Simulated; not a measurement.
# Nb(110) / 4.5 Å / 7 layers W(110) / 4.5 Å / Nb(110) under bias, part 2 of 2

Aim: the current through Nb(110) / 4.5 Å / 7 layers W(110) / 4.5 Å / Nb(110) against voltage, with the density solved under bias.

unnamed code; plane-wave DFT, PBE, PAW files; density and current solved under bias between two reservoirs (Landauer), atoms on ideal sites; PAW set soft_1.

So far. Step 2 (With a voltage probe of 50 meV): The biased cycles converged, and the potential of a lead differs from one period to the next by at most 41 meV, within some hundredths of an eV as wanted.

## (3) Coherent transport alone

The probe is taken away, which leaves coherent transport: elastic scattering and the film's resonances stay, the loss of phase and energy in the film goes, and states bound in the film are filled by rule, by the side they lie on.

input.yaml

```yaml
crystal:
  lattice:
    - [1.65315, -2.3379071506, 0.0]
    - [1.65315, 2.3379071506, 0.0]
    - [0.0, 0.0, 82.06056297]
  atoms:
    - { symbol: Nb, position: [0.0, 0.0, 0.0853028513] }
    - { symbol: Nb, position: [0.5, 0.5, 0.1137928722] }
    - { symbol: Nb, position: [0.0, 0.0, 0.142282893] }
    - { symbol: Nb, position: [0.5, 0.5, 0.1707729139] }
    - { symbol: Nb, position: [0.0, 0.0, 0.1992629347] }
    - { symbol: Nb, position: [0.5, 0.5, 0.2277529556] }
    - { symbol: Nb, position: [0.0, 0.0, 0.2562429764] }
    - { symbol: Nb, position: [0.5, 0.5, 0.2847329973] }
    - { symbol: Nb, position: [0.0, 0.0, 0.3132230182] }
    - { symbol: Nb, position: [0.5, 0.5, 0.341713039] }
    - { symbol: Nb, position: [0.0, 0.0, 0.3702030599] }
    - { symbol: W, position: [0.5, 0.5, 0.4250406071] }
    - { symbol: W, position: [0.0, 0.0, 0.4500270714] }
    - { symbol: W, position: [0.5, 0.5, 0.4750135357] }
    - { symbol: W, position: [0.0, 0.0, 0.5] }
    - { symbol: W, position: [0.5, 0.5, 0.5249864643] }
    - { symbol: W, position: [0.0, 0.0, 0.5499729286] }
    - { symbol: W, position: [0.5, 0.5, 0.5749593929] }
    - { symbol: Nb, position: [0.0, 0.0, 0.6297969401] }
    - { symbol: Nb, position: [0.5, 0.5, 0.658286961] }
    - { symbol: Nb, position: [0.0, 0.0, 0.6867769818] }
    - { symbol: Nb, position: [0.5, 0.5, 0.7152670027] }
    - { symbol: Nb, position: [0.0, 0.0, 0.7437570236] }
    - { symbol: Nb, position: [0.5, 0.5, 0.7722470444] }
    - { symbol: Nb, position: [0.0, 0.0, 0.8007370653] }
    - { symbol: Nb, position: [0.5, 0.5, 0.8292270861] }
    - { symbol: Nb, position: [0.0, 0.0, 0.857717107] }
    - { symbol: Nb, position: [0.5, 0.5, 0.8862071278] }
    - { symbol: Nb, position: [0.0, 0.0, 0.9146971487] }
kpoints:
  mp_grid: { grid: [7, 7, 1] }
hamiltonian:
  xc: pbe
  pseudopotentials: { kind: paw, paw: { folder: soft_1 } }
scf:
  occupations: { method: fermi_dirac, width: 0.1 }
  max_iter: 80
output:
  current_voltage:
    leads: [[4, 6], [22, 24]]
    bias: [0.5]
    kmesh: [14, 14]
    de: 0.036
    electrode_ends: [10, 18]
  write_potential: true
  write_density: true
  volumetric_format: npy
```

Command:

```console
$ dft run input.yaml --threads 4 --pin off --max-ram 15360MiB --backend cpu --events-out ev --progress --plain --runs-dir out
```

Numbers of over 12 decimals in the logs are rounded to 6 here.

The log of the run:

```text
[...]
Crystal: 29 atoms, lattice volume = 634.314 Å³
Basis set: ecut = 420 eV, 12433 PW (Γ)
Bands: 231, of which v1, the nominal top of the filled ones, is band 192 counted from 1 (191 counted from 0)
Symmetry: 8 space group operations
[...]
k-points: 16 of 49
[...]
SCF iter   1: F=—  HF=-172863.945818 eV  |F-HF|=—  |Δ(HF+E_count)|=         —  Δρ=7.57e-2  dr2=6.55e2  ethr=3.10e-3  ⟨swp⟩=8.1  Hψ=15495  notcnv=0  defer=3
[...]
SCF iter  13: F=-172845.271356 eV  HF=-172845.271356 eV  |F-HF|=5.76e-8  |Δ(HF+E_count)|=   1.93e-7  Δρ=1.01e-6  dr2=7.30e-8  ethr=2.60e-11  ⟨swp⟩=16.8  Hψ=14314  notcnv=0
SCF 1 converged in 13 iterations: F = -172845.271356 eV  dr2 = 7.30e-8
[...]
bias +0 V, iteration  1: dr2 2.18e-1 eV, mean Fermi level 14.2393 eV
bias +0 V, iteration  2: dr2 4.20e-3 eV, mean Fermi level 14.2388 eV
bias +0 V, iteration  3: dr2 8.21e-4 eV, mean Fermi level 14.2393 eV
bias +0 V, iteration  4: dr2 6.25e-5 eV, mean Fermi level 14.2395 eV
bias +0 V, iteration  5: dr2 5.46e-6 eV, mean Fermi level 14.2396 eV
bias +0 V, iteration  6: dr2 5.19e-7 eV, mean Fermi level 14.2396 eV
bias +0 V, iteration  7: dr2 2.73e-8 eV, mean Fermi level 14.2396 eV
bias +0.5 V, iteration  1: dr2 1.91e3 eV, mean Fermi level 14.2768 eV
bias +0.5 V, iteration  2: dr2 3.71e2 eV, mean Fermi level 14.2479 eV
bias +0.5 V, iteration  3: dr2 2.05e0 eV, mean Fermi level 14.2474 eV
bias +0.5 V, iteration  4: dr2 5.91e-2 eV, mean Fermi level 14.2462 eV
bias +0.5 V, iteration  5: dr2 3.49e-3 eV, mean Fermi level 14.2461 eV
bias +0.5 V, iteration  6: dr2 2.56e-3 eV, mean Fermi level 14.2460 eV
bias +0.5 V, iteration  7: dr2 1.73e-4 eV, mean Fermi level 14.2460 eV
bias +0.5 V, iteration  8: dr2 1.52e-5 eV, mean Fermi level 14.2460 eV
bias +0.5 V, iteration  9: dr2 4.81e-6 eV, mean Fermi level 14.2460 eV
bias +0.5 V, iteration 10: dr2 2.33e-7 eV, mean Fermi level 14.2460 eV
bias +0.5 V, iteration 11: dr2 6.20e-8 eV, mean Fermi level 14.2460 eV
transmission: 365 of 3648 steps passed
transmission: 730 of 3648 steps passed
[...]
transmission: 3648 of 3648 steps passed
[...]
SCF converged after 13 iterations
Free energy (F): -172845.271356 eV
[...]
Internal energy: -172843.994297 eV  (E = F + TS)
E sigma→0 (E₀):  -172844.632826 eV
Entropy (-TS):   -1.277059 eV (-44.037 meV/atom)
Fermi energy:    14.236229 eV
[...]
--- Band table (eV; the first three rows and the last of 16) ---
  k-point 0: bands = [... 188 lower, 14.4227, 14.4250, 14.4346, 14.4346, 14.5412, 14.5425, 14.5646, 14.5646, ... 35 higher]
  k-point 1: bands = [... 188 lower, 14.1411, 14.1420, 14.1678, 14.2234, 14.2244, 14.2368, 14.2962, 14.3024, ... 35 higher]
  k-point 2: bands = [... 188 lower, 13.8818, 13.9488, 13.9489, 14.0318, 14.0320, 14.0491, 14.0493, 14.1279, ... 35 higher]
  k-point 15: bands = [... 188 lower, 15.2305, 15.3289, 15.3423, 15.4152, 15.6827, 15.8982, 15.9064, 15.9104, ... 35 higher]
--- Current–voltage curve ---
[...]
electrodes : end at 30.38 and 51.68 Å
  density    : 389 bands, filled at a thermal energy of 1.000e-1 eV; current at 300 K
[...]
At 0 V the conductance is 1.1498e-5 S, 1.4875e14 S/m².
  At 0.5 V, more electrons lie in bound states, which couple to no lead and are filled by their side, than have moved since 0 V: before a thin film that holds them the field can be low. See output.current_voltage.electrode_ends.
```

The job ended after 23 min (4 threads of Arm Neoverse V1, shared host; peak memory 7.7 GiB; 75 min of CPU time).

Numbers from this step:

```
conductance at 0 V                        : 1.49e14 S/m²
conductance at 0 V per cell               : 0.1484 G₀
current at 0.5 V                          : 2.77e-6 A
voltage drop at 0.5 V                     : 0.4797 V
I/V at the lowest positive bias, per cell : 0.07156 G₀
```

Cell area 7.730 Å². Table of current through one cell, I by bias:

```tsv
bias (V)	current through one cell, I (μA)
0.000	0
0.500	2.77
```

Curves for up to five of the biases; the window between the two Fermi levels is ±V/2. The transmission per spin, zone mean by energy, zero at the mean Fermi level; read off at these points:

```tsv
energy (eV)	0 V	0.5 V
-0.540	-	0.0330
-0.504	-	0.0266
-0.468	-	0.0488
-0.432	-	0.0477
-0.396	-	0.0549
-0.360	-	0.0382
-0.324	-	0.0395
-0.288	0.0584	0.0563
-0.252	0.0772	0.0506
-0.216	0.0802	0.0671
-0.180	0.102	0.0586
-0.144	0.0905	0.0513
-0.108	0.0894	0.0656
-0.072	0.119	0.0809
-0.036	0.148	0.0964
0.000	0.158	0.103
0.036	0.147	0.0826
0.072	0.149	0.0763
0.108	0.145	0.0579
0.144	0.0808	0.0737
0.180	0.101	0.0674
0.216	0.118	0.0611
0.252	0.111	0.103
0.288	0.109	0.0783
0.324	-	0.0767
0.360	-	0.0770
0.396	-	0.0697
0.432	-	0.0689
0.468	-	0.0718
0.504	-	0.102
0.540	-	0.0644
```

Open channels of the leads at 0 V, zone mean against energy, zero at the Fermi level:

```tsv
energy (eV)	channels left	channels right
-0.288	1.91	1.91
-0.252	2.14	2.14
-0.216	2.24	2.24
-0.180	2.18	2.18
-0.144	2.16	2.16
-0.108	2.10	2.10
-0.072	2.06	2.06
-0.036	2.02	2.02
0.000	1.98	1.98
0.036	1.84	1.84
0.072	1.80	1.80
0.108	1.64	1.64
0.144	1.56	1.56
0.180	1.49	1.49
0.216	1.41	1.41
0.252	1.36	1.36
0.288	1.32	1.32
```

The Hartree potential energy less that at 0 V, planar mean, 0.5 V by z:

```tsv
z (Å)	Hartree potential energy less that at 0 V, planar mean, 0.5 V (eV)
0	0.00539
5	0.249
10	0.256
15	0.253
20	0.239
25	0.243
30	0.237
35	0.0267
40	-0.0230
45	-0.0541
50	-0.161
55	-0.231
60	-0.232
65	-0.238
70	-0.243
75	-0.243
80	-0.102
```

The conductance at 0 V is 1.5e14 S/m², 0.60 % under the 1.5e14 S/m² of the last finished run.

## (4) What came out

```yaml
conductance_at_0_v_with_the_probe: 1.5e14 S/m²
current_density_at_0p5_v_with_the_probe: 5.77e13 A/m²
voltage_drop_at_0p5_v_with_the_probe: 0.473 V
```

What this shows: With the voltage probe the junction passes 5.8e13 A/m² at 0.5 V and has a conductance of 1.5e14 S/m² at 0 V. With 0.15 G0 per surface cell the junction lies between tunnelling and contact. 94.6 % of the bias falls between the cuts in the two leads at 0.5 V, the rest at the reservoirs. The conductance at 0 V is 1.3 times I/V at 0.5 V: with the probe the transmission lists the coherent part alone, so this isn't traced here. On every other k-point the current with the probe differs by up to 20 % (at 0.5 V), so the mesh isn't converged. On every other k-point the current without the probe differs by up to 47 % (at 0.5 V), so the mesh isn't converged. With the voltage probe the current at 0.5 V is 1.61 times that of coherent transport alone; a probe lets electrons enter the film and leave at another wavevector and energy, and it also changes the film's filling under bias. Spin-orbit coupling is left out, which matters for W. W(110) is stretched by 4.5 % in plane to fit Nb(110), at its own atomic volume.

[Logs are printed without paths, hosts, clocks, repeated set-up lines and the standing remarks that a program may print on its own settings, such as how far it seeks lower states.]

[Hosts, paths, dates, database ids (printed as entryN), source tags and the programs' standing remarks are cut or masked in the printed files.]
